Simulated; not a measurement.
# One crystal, many levels of theory: SnSeS (1T monolayer)

Aim: the gap of SnSeS (1T monolayer) at several levels of theory on one structure, with the time that each takes.

Calculated with an electronic-structure code; density functionals, hybrids and G0W0, plane waves, PAW.

### Step 1. The structure

The cell holds 3 atoms: 1 Sn, 1 S and 1 Se. Cell: a = 3.697 Å, b = 3.697 Å, c = 29.300 Å, α = 90.0°, β = 90.0°, γ = 120.0°. Vacuum lies along c.

The structure was relaxed with PBEsol-D3(BJ). The runs that relaxed it are not among those shown. The Coulomb interaction is cut off across the vacuum.

The logs state that the PAW files were generated under PBE.

### Step 2. PBEsol on the 6×6×1 mesh

Levels along a band path and on the mesh show where this functional puts the band edges.

This step: DFT, PBEsol, plane waves, PAW; PAW set soft_1.

input.yaml reads:

```yaml
crystal:
  lattice:
    - [3.6969576326, 0.0, 0.0]
    - [-1.8484788163, 3.2016592265, 0.0]
    - [0.0, 0.0, 29.3]
  atoms:
    - { symbol: Sn, position: [0.0, 0.0, 0.5026077827] }
    - { symbol: S, position: [0.3333333333, 0.6666666667, 0.5523910675] }
    - { symbol: Se, position: [0.6666666667, 0.3333333333, 0.4476089325] }
  periodic: [true, true, false]
kpoints:
  mp_grid: { grid: [6, 6, 1] }
  band_path:
    path:
      - [0, 0, 0]
      - [0.5, 0, 0]
      - [0.3333333333333, 0.3333333333333, 0]
      - [0, 0, 0]
    npoints: 10
hamiltonian:
  xc: pbesol
  pseudopotentials: { kind: paw, paw: { folder: soft_1 }, xc_functional: pbe }
scf:
  occupations: { method: fermi_dirac, width: 0.02 }
  n_extra_bands: 5
output:
  eigenvalues: true
  write_density: true
  write_potential: true
  elf: true
  volumetric_format: npy
```

Started as:

```
$ dft run input.yaml --threads 4 --pin off --max-ram 17510MiB --backend cpu --events-out ev --progress --plain --runs-dir out
```

Numbers of over 12 decimals in the logs are rounded to 6 here.

Log:

```text
scf.n_extra_bands = 5 over 18 filled bands (N_el = 36.0): the run solves 23 bands
Engine: dft, aarch64-unknown-linux-gnu
Pseudopotentials: kind: paw
Pseudopotential: Sn, paw, valence charge 14, recommended cutoff 420 eV (normal), soft_1/Sn.paw
Pseudopotential: S, paw, valence charge 6, recommended cutoff 420 eV (normal), soft_1/S.paw
Pseudopotential: Se, paw, valence charge 16, recommended cutoff 420 eV (normal), soft_1/Se.paw
Functional definition: PBEsol
  exchange = pbesol_x
  correlation = pbesol_c
Crystal: 3 atoms, lattice volume = 346.806 Å³
Basis set: ecut = 420 eV, 6829 PW (Γ)
Bands: 23, of which v1, the nominal top of the filled ones, is band 18 counted from 1 (17 counted from 0)
Symmetry: 6 space group operations
Space group: P3m1 (ITA 156), of the structure as read, at distance tolerance 7.0e-5 Å
k-points: 7 of 36 (time reversal used)
Non-local potential: Sn, projectors of the file, l = 0: 2, l = 1: 2, l = 2: 2, l = 3: 1
Non-local potential: S, projectors of the file, l = 0: 2, l = 1: 2, l = 2: 1
Non-local potential: Se, projectors of the file, l = 0: 2, l = 1: 2, l = 2: 3, l = 3: 1
PAW form: soft (Blöchl's): semilocal exchange-correlation on the pseudo side does not see the compensation charge
PAW frozen core: Sn, regenerated for the run's functional, and the local potential with it (the file was generated under x = pbe(κ = 0.804, μ = 0.219515), c = pbe(β = 0.066725))
PAW frozen core: S, regenerated for the run's functional, and the local potential with it (the file was generated under x = pbe(κ = 0.804, μ = 0.219515), c = pbe(β = 0.066725))
PAW frozen core: Se, regenerated for the run's functional, and the local potential with it (the file was generated under x = pbe(κ = 0.804, μ = 0.219515), c = pbe(β = 0.066725))
PAW one-centre angular grid: Sn, 590 points (default); XC on 64 Gauss nodes
PAW one-centre angular grid: S, 110 points (default); XC on 64 Gauss nodes
PAW one-centre angular grid: Se, 590 points (default); XC on 64 Gauss nodes
Initial density: superposition of atomic densities (neutral atoms: chi_scale 0, normalization atom)
Initial wavefunctions: pseudopotential atomic-orbital guess
Functional: x = pbesol(κ = 0.804, μ = 0.123457), c = pbesol(β = 0.046)
SCF iter   1: F=—  HF=-12260.394043 eV  |F-HF|=—  |Δ(HF+E_count)|=         —  Δρ=1.57e-2  dr2=1.29e0  ethr=3.10e-3  ⟨swp⟩=17.4  Hψ=1447  notcnv=0
preconditioner: auto → none  [insulator: Δε(μ)=1.172 eV  Ē_g=15.852 eV  σ=0.020 eV  W_gap=1.00  n_scr=16 (ndim 8)  ℏωp=10.2 eV  f_vac=0.762  D(μ)=0.00/eV (n_scr^D=0)  ε∞_Penn≈1.4]
SCF iter   2: F=—  HF=-12260.118370 eV  |F-HF|=—  |Δ(HF+E_count)|=   2.76e-1  Δρ=8.18e-3  dr2=7.13e-1  ethr=3.10e-3  ⟨swp⟩=5.0  Hψ=431  notcnv=0  defer=7
SCF iter   3: F=—  HF=-12260.197579 eV  |F-HF|=—  |Δ(HF+E_count)|=   7.92e-2  Δρ=7.12e-3  dr2=1.74e0  ethr=1.98e-3  ⟨swp⟩=5.3  Hψ=317  notcnv=0  defer=7  recentre
SCF iter   4: F=—  HF=-12260.029788 eV  |F-HF|=—  |Δ(HF+E_count)|=   1.68e-1  Δρ=4.21e-3  dr2=1.88e-1  ethr=1.98e-3  ⟨swp⟩=4.4  Hψ=294  notcnv=0  defer=6
SCF iter   5: F=—  HF=-12260.008773 eV  |F-HF|=—  |Δ(HF+E_count)|=   2.10e-2  Δρ=1.78e-3  dr2=7.60e-3  ethr=5.23e-4  ⟨swp⟩=3.3  Hψ=261  notcnv=0  defer=6
SCF iter   6: F=—  HF=-12260.008027 eV  |F-HF|=—  |Δ(HF+E_count)|=   7.47e-4  Δρ=2.31e-4  dr2=2.30e-4  ethr=2.11e-5  ⟨swp⟩=3.4  Hψ=328  notcnv=0  defer=6
SCF iter   7: F=—  HF=-12260.008016 eV  |F-HF|=—  |Δ(HF+E_count)|=   1.07e-5  Δρ=8.22e-5  dr2=1.06e-5  ethr=6.40e-7  ⟨swp⟩=3.0  Hψ=288  notcnv=0  defer=6
SCF iter   8: F=—  HF=-12260.008006 eV  |F-HF|=—  |Δ(HF+E_count)|=   1.02e-5  Δρ=1.99e-5  dr2=2.45e-6  ethr=2.95e-8  ⟨swp⟩=3.1  Hψ=338  notcnv=0  defer=6
SCF iter   9: F=-12260.008005 eV  HF=-12260.008005 eV  |F-HF|=5.26e-9  |Δ(HF+E_count)|=   4.61e-7  Δρ=4.95e-6  dr2=5.33e-8  ethr=2.78e-10  ⟨swp⟩=13.4  Hψ=950  notcnv=0
SCF 1 converged in 9 iterations: F = -12260.008005 eV  dr2 = 5.33e-8
[...]
NSCF: frozen V_eff on 31 k-points
WARN: The output density's exchange-correlation potential varies sharply where the density is thin. Do not read a vacuum level from v_tot or v_xc, or from such a field of the output density. On a cell that repeats whose density bears no net charge and no dipole along the vacuum's axis use v_es (v_loc + v_h of the components); under efield.dipole_correction with no amplitude use v_es + v_field, which holds any externa [...]
SCF converged after 9 iterations
Free energy (F): -12260.008005 eV
Harris-Foulkes:  -12260.008005 eV  (|F-HF|=5.26e-9)
Internal energy: -12260.008005 eV  (E = F + TS)
E sigma→0 (E₀):  -12260.008005 eV
Fermi energy:    -5.645590 eV
--- Per-component energies (eV) ---
  E_band       = -980.390079
  E_kinetic    = 385.380316
  E_local      = -62340.086185  (includes V_loc(G=0)·N_el)
  E_nonlocal   = -170.927181
  E_hartree    = 30961.744364
  E_xc         = -296.535642
  E_vxc        = -252.460643  (∫ρ·V_xc dr)
  E_paw        = -6976.797232  (= ΣΔE_a)
  E_vpaw       = -525.779657  (= ΣTr[D̂ρ^β])
  E_aug_tail   = -0.000085  (compensation charges beyond the density's cutoff)
  E_ewald      = 26175.858400
  E_core_change = 1.355241  (= ΣΔE_core)
  E_smearing   = -0.000000  (= −TS)
  E_closure    = 0.000000  (closes the sum)
  Σ components = -12260.008005   (vs F -12260.008005, Δ=0.00e0)
--- Band table (eV; the first three rows and the last of 7) ---
  k-point 0: bands = [... 14 lower, -7.0471, -7.0471, -6.0781, -6.0781, -4.2634, -2.8130, -1.2580, -1.2580, ... 1 higher]
  k-point 1: bands = [... 14 lower, -7.5830, -7.4886, -7.2648, -6.1713, -3.6609, -2.0459, -0.9645 (-0.9646°), -0.6677, ... 1 higher]
  k-point 2: bands = [... 14 lower, -8.6083, -8.3515, -7.0431, -6.4390, -4.6533, -1.8075, -0.6120, -0.1124, ... 1 higher]
  k-point 6: bands = [... 14 lower, -9.9828, -9.7087, -7.2467, -7.0839, -4.0979, -0.7551, -0.6508, 0.7298, ... 1 higher]
  ° read free of the cell's end (the report's vacuum.weakly_bound_levels)
```

The job ended after 5.7 s (4 threads of Arm Neoverse V1, shared host; peak memory 0.57 GiB).

Numbers from this step:

* filled bands: 18
* gap: 0.8725 eV
* valence top at: Γ
* conduction bottom at: M
* least direct gap: 1.368 eV
* cell height: 29.30 Å
* thickness between outer atoms: 3.070 Å
* ionisation potential (top face): 6.234 eV
* electron affinity (top face): 5.361 eV

Over mesh and path the gap is 0.872 eV, from k = Γ to k = (0.500, 0.000, 0.000). The least direct gap found is 1.368 eV, at k = (0.500, 0.000, 0.000). The program's warnings for this run: xc potential rough in thin density.

### Step 3. PBEsol+SOC on the 6×6×1 mesh

This run has two-component orbitals with spin-orbit coupling.

This step: DFT, PBEsol with spin-orbit coupling, plane waves, PAW; PAW set soft_1.

input.yaml, the sections that differ from step 2:

```yaml
kpoints:
  mp_grid: { grid: [6, 6, 1] }
  band_path:
    path: [[0.0, 0.0, 0.0], [0.5, 0.0, 0.0], [0.3333333333, 0.3333333333, 0.0]]
    npoints: 1
hamiltonian:
  xc: pbesol
  pseudopotentials: { kind: paw_fr, paw: { folder: soft_1 }, xc_functional: pbe }
scf:
  occupations: { method: fermi_dirac, width: 0.02 }
  n_extra_bands: 10
magnetization:
  noncollinear: true
  spin_orbit: true
# crystal, output: as in step 2
```

Log:

```text
[...]
non-collinear run that drives no moment, with spin-orbit: no starting moment large enough to seed its density (crystal.atoms[].spin), no starting occupations that ask for one, no magnetisation constraint and no magnetic field, so the semilocal B_xc is pinned to zero
Crystal: 3 atoms, lattice volume = 346.806 Å³
Basis set: ecut = 420 eV, 6829 PW (Γ)
Bands: 46, of which v1, the nominal top of the filled ones, is band 36 counted from 1 (35 counted from 0)
Symmetry: 6 space group operations + 6 with time reversal
[...]
k-points: 7 of 36 (time reversal used)
Projection manifold: j_resolved (fully-relativistic pseudo-atomic orbitals)
[...]
Magnetization: |M| = 0.0000 μB,  M = (+0.0000, +0.0000, +0.0000) μB
Absolute magnetization: 0.0000 μB (∫|m|)
  site 0: m = (+0.0000, +0.0000, +0.0000) μB, |m| = 0.0000 μB  (R = 1.07 Å)
  site 1: m = (+0.0000, +0.0000, +0.0000) μB, |m| = 0.0000 μB  (R = 1.07 Å)
  site 2: m = (+0.0000, +0.0000, +0.0000) μB, |m| = 0.0000 μB  (R = 1.10 Å)
Free energy (F): -12262.259853 eV
[...]
Internal energy: -12262.259853 eV  (E = F + TS)
E sigma→0 (E₀):  -12262.259853 eV
Fermi energy:    -5.575393 eV
[...]
--- Band table (eV; the first three rows and the last of 7) ---
  k-point 0: bands = [... 32 lower, -6.2147, -6.2147, -5.9331, -5.9331, -4.2519, -4.2519, -2.8524, -2.8524, ... 6 higher]
  k-point 1: bands = [... 32 lower, -7.2731, -7.2189, -6.1647, -6.1581, -3.6800, -3.6357, -2.1198, -2.0453, ... 6 higher]
  k-point 2: bands = [... 32 lower, -7.0529, -7.0494, -6.4293, -6.4273, -4.6640, -4.6312, -1.8451, -1.8060, ... 6 higher]
  k-point 6: bands = [... 32 lower, -7.3064, -7.2035, -7.0835, -7.0639, -4.1280, -4.0569, -0.8596, -0.7541, ... 6 higher]
  ° read free of the cell's end (the report's vacuum.weakly_bound_levels)
[key lines of the parts left out:]
SCF converged after 9 iterations
```

Elapsed: 25 s, on 4 threads; peak memory 1.4 GiB.

Numbers from this step:

* gap: 0.7373 eV
* valence top at: Γ
* conduction bottom at: M
* least direct gap: 1.364 eV
* cell height: 29.30 Å
* thickness between outer atoms: 3.070 Å
* ionisation potential (top face): 6.091 eV
* electron affinity (top face): 5.354 eV

Over mesh and listed points the gap is 0.737 eV, from k = Γ to k = (0.500, 0.000, 0.000). The least direct gap found is 1.364 eV, at k = (0.500, 0.000, 0.000). PBEsol+SOC against PBEsol: 0.737 − 0.872 = −0.135 eV, with the same mesh, set of files (read in its fully relativistic form for the spin-orbit run) and cutoff, and both edges at the same k points. The spin-orbit run sees mesh and listed points alone, so its gap is an upper bound: the coupling can move an edge off these points, the more so as this crystal has no centre of inversion, and the change over the zone, its sign included where it is small, is not known. The program's warnings for this run: xc potential rough in thin density.

### Step 4. HSE06 on the 6×6×1 mesh

HSE06 mixes in a quarter of exact exchange at short range.

This step: DFT, HSE06, plane waves, PAW; PAW set soft_1.

input.yaml, the sections that differ from step 3:

```yaml
hamiltonian:
  xc: hse06
  pseudopotentials: { kind: paw, paw: { folder: soft_1 } }
scf:
  occupations: { method: fixed }
  n_extra_bands: 5
output:
  eigenvalues: true
# crystal, kpoints: as in step 3
# magnetization: removed
```

Log:

```text
[...]
davidson cushion auto → on  (no smearing: the cushion is to keep the highest requested band from converging to the state above it; pin scf.eigensolver.cushion to override)
Crystal: 3 atoms, lattice volume = 346.806 Å³
Basis set: ecut = 420 eV, 6829 PW (Γ)
Bands: 23, of which v1, the nominal top of the filled ones, is band 18 counted from 1 (17 counted from 0)
[... 1 set-up line left out ...]
[...]
k-points: 7 of 36 (time reversal used)
[...]
k-point 0: bands = [... 14 lower, -7.7053, -7.7053, -6.6124, -6.6124, -3.9111, -2.3716, -0.7534, -0.7534, ... 1 higher]
  k-point 1: bands = [... 14 lower, -8.2747, -8.1454, -7.9158, -6.7153, -3.3021, -1.6146, -0.5187, -0.1121, ... 1 higher]
  k-point 2: bands = [... 14 lower, -9.3826, -9.1036, -7.7143, -7.0095, -4.3643, -1.3520, -0.1990, 0.4864, ... 1 higher]
  k-point 6: bands = [... 14 lower, -10.8738, -10.5569, -7.9293, -7.7144, -3.7694, -0.2754, -0.1333, 1.3828, ... 1 higher]
  the weakly bound empty levels are not read free of the cell's end (exact_exchange)
[key lines of the parts left out:]
Free energy (F): -12402.623615 eV
Fermi energy:    -6.612447 eV
```

It took 86 s on 4 threads; peak memory 4.9 GiB.

Numbers from this step:

```yaml
gap: 1.649 eV
valence_top_at: Γ
conduction_bottom_at: M
least_direct_gap: 2.195 eV
ionisation_potential_top_face: 6.776 eV
electron_affinity_top_face: 5.128 eV
exact_exchange_fraction: 0.25
```

Over mesh and listed points the gap is 1.649 eV, from k = Γ to k = (0.500, 0.000, 0.000). The least direct gap found is 2.195 eV, at k = (0.500, 0.000, 0.000). HSE06 against PBEsol: 1.649 − 0.872 = +0.777 eV, with the same mesh, files and cutoff, and both edges at the same k points.

### Step 5. G0W0@PBEsol, 6×6×1 mesh, 511 empty bands, screening to 75 eV, PAW set soft_1 files

G0W0 replaces the xc potential by a self-energy built once from the orbitals of the start. Levels are corrected in the window of bands that the input names, at points of the mesh.

This step: G0W0 on PBEsol, plane waves, PAW; PAW set soft_1.

input.yaml reads:

```yaml
crystal:
  lattice:
    - [3.6969576326, 0.0, 0.0]
    - [-1.8484788163, 3.2016592265, 0.0]
    - [0.0, 0.0, 29.3]
  atoms:
    - { symbol: Sn, position: [0.0, 0.0, 0.5026077827] }
    - { symbol: S, position: [0.3333333333, 0.6666666667, 0.5523910675] }
    - { symbol: Se, position: [0.6666666667, 0.3333333333, 0.4476089325] }
  periodic: [true, true, false]
kpoints:
  mp_grid: { grid: [6, 6, 1] }
hamiltonian:
  xc: pbesol
  pseudopotentials: { kind: paw, paw: { folder: soft_1 }, xc_functional: pbe }
scf:
  occupations: { method: fixed }
  convergence: { dr2_threshold: 1.0e-10 }
gw:
  n_empty_bands: 511
  ecut_chi: 75.0
  qp_bands: [v2, c2]
  qp_kpoints: band_edges
  screening: { model: contour_deformation }
```

Log:

```text
[...]
Crystal: 3 atoms, lattice volume = 346.806 Å³
Basis set: ecut = 420 eV, 6829 PW (Γ)
Bands: 22, of which v1, the nominal top of the filled ones, is band 18 counted from 1 (17 counted from 0)
[... 1 set-up line left out ...]
[...]
k-points: 7 of 36 (time reversal used)
[...]
1    20     -2.0458    -7.8837    -3.7617   -12.3088  0.7698    -1.3697    -1.3823  root
[...]
6    17     -7.2466   -17.3655     2.2604   -14.5318  0.6965    -7.8336    -7.8199  root
     6    18     -7.0838   -17.2334     1.9904   -14.6667  0.7098    -7.6737    -7.6601  root
     6    19     -4.0978   -11.0314    -3.2207   -14.9762  0.7381    -3.3548    -3.3737  root
     6    20     -0.7550    -7.8769    -4.0416   -12.5893  0.7517    -0.0657    -0.0843  root
[key lines of the parts left out:]
SCF converged after 12 iterations
Free energy (F): -12260.008005 eV
Fermi energy:    -6.077987 eV
```

It took 7.9 min on 4 threads; peak memory 5.5 GiB; 30 min of CPU time.

Numbers from this step:

| Item | Value |
| --- | --- |
| bands summed | 529 |
| plane waves in the screening matrix | 539 |
| G0W0 gap over the corrected points | 1.995 eV |
| k of the valence top | 0, 0, 0 |
| k of the conduction bottom | 0, -0.5, 0 |
| starting gap on the mesh | 0.8725 eV |
| Z at the valence top | 0.7291 |
| Z at the conduction bottom | 0.7532 |
| least direct G0W0 gap over the corrected points | 2.523 eV |

Over 6 of 7 irreducible mesh points the G0W0 gap is 1.995 eV, from k = Γ to k = (0.000, -0.500, 0.000). The PBEsol gap of this run on the mesh is 0.873 eV. The two states that bound the G0W0 gap lie that far apart at the start, so the correction of the gap is 1.995 − 0.873 = +1.122 eV.

### Step 6. Gap and time by level

Each gap is the least one over the points named; times are wall times on shared hosts, not benchmarks. A G0W0 time includes the run's own self-consistent start. Runs with listed points see these and the mesh alone, so an edge that moves elsewhere is missed. Rows marked * are further runs, not shown as steps, whose inputs differ from the G0W0 step on the same start in the columns given; solver thresholds can differ too. Symmetry makes (0.500, 0.000, 0.000) and (0.000, -0.500, 0.000) one point.

| level | mesh | files, cutoff | bands summed, screening | points | gap (eV) | valence top | conduction bottom | least direct gap (eV) | time |
| --- | --- | --- | --- | --- | --- | --- | --- | --- | --- |
| PBEsol | 6×6×1 | soft_1 PAW, 420 eV | - | mesh and path | 0.872 | Γ | (0.500, 0.000, 0.000) | 1.368 | 5.7 s |
| PBEsol+SOC | 6×6×1 | soft_1 PAW, 420 eV | - | mesh and listed points | 0.737 | Γ | (0.500, 0.000, 0.000) | 1.364 | 25 s |
| HSE06 | 6×6×1 | soft_1 PAW, 420 eV | - | mesh and listed points | 1.649 | Γ | (0.500, 0.000, 0.000) | 2.195 | 86 s |
| G0W0@PBEsol* | 6×6×1 | soft_1 PAW, 420 eV | 224, 41 eV | 6 of 7 irreducible mesh points | 1.959 | Γ | (0.000, -0.500, 0.000) | 2.518 | 81 s |
| G0W0@PBEsol | 6×6×1 | soft_1 PAW, 420 eV | 529, 75 eV | 6 of 7 irreducible mesh points | 1.995 | Γ | (0.000, -0.500, 0.000) | 2.523 | 7.9 min |

### Step 7. Results

- PBEsol, over mesh and path: 0.872 eV
- PBEsol+SOC, over mesh and listed points: 0.737 eV
- HSE06, over mesh and listed points: 1.649 eV
- G0W0@PBEsol (529 bands, 6×6×1), over 6 of 7 irreducible mesh points: 1.995 eV
- known limits: finite bands, screening cutoff and k mesh; no spin-orbit coupling in G0W0

In words: The rows run from 0.737 eV (PBEsol+SOC) to 1.995 eV (G0W0@PBEsol (529 bands, 6×6×1)). They differ in bands and screening cutoff of G0W0 and the points over which the gap was sought as well as in level, so only pairs that share these are like for like. PBEsol+SOC against PBEsol: 0.737 − 0.872 = −0.135 eV, with the same mesh, set of files (read in its fully relativistic form for the spin-orbit run) and cutoff, and both edges at the same k points. The spin-orbit run sees mesh and listed points alone, so its gap is an upper bound: the coupling can move an edge off these points, the more so as this crystal has no centre of inversion, and the change over the zone, its sign included where it is small, is not known. HSE06 against PBEsol: 1.649 − 0.872 = +0.777 eV, with the same mesh, files and cutoff, and both edges at the same k points. G0W0@PBEsol (529 bands, 6×6×1) moves the gap of its own start on the mesh by 1.995 − 0.873 = +1.122 eV, between the same two levels. Both edges that PBEsol shows over mesh and path lie at k points where levels were corrected. Levels at other points were not corrected, so a lower G0W0 gap elsewhere in the zone is not ruled out. What spin-orbit coupling does to the G0W0 levels was not computed, so no sum with the G0W0 gap is formed. For G0W0@PBEsol: from 224 bands and 41 eV to 529 bands and 75 eV the gap moves by 1.995 − 1.959 = +0.036 eV; bands and screening cutoff rise together, so their parts are not told apart. Two runs can't test a law of convergence, so the limit is not known. The G0W0 runs are scalar-relativistic. No pair of G0W0 runs that differ in the mesh alone is shown (6×6×1 is a supercell whose nearest images lie 22 Å apart), so the error from the mesh is not known here. G0W0 is shown with one set of atomic data (soft_1 PAW), so the error from the files is not known here.

[Paths, hosts, dates, memory and timing lines, banners, echoed tables and standing remarks are left out of the program output.]

[Logs are printed without paths, hosts, clocks, repeated set-up lines and the standing remarks that a program may print on its own settings, such as how far it seeks lower states.]

[Runs of the session that timed out or met a known fault of the program may be left out.]

[Cells called generated may have been cut or substituted from an entry of the Crystallography Open Database or the Materials Project.]

[Hosts, paths, dates, database ids (printed as entryN), source tags and the programs' standing remarks are cut or masked in the printed files.]
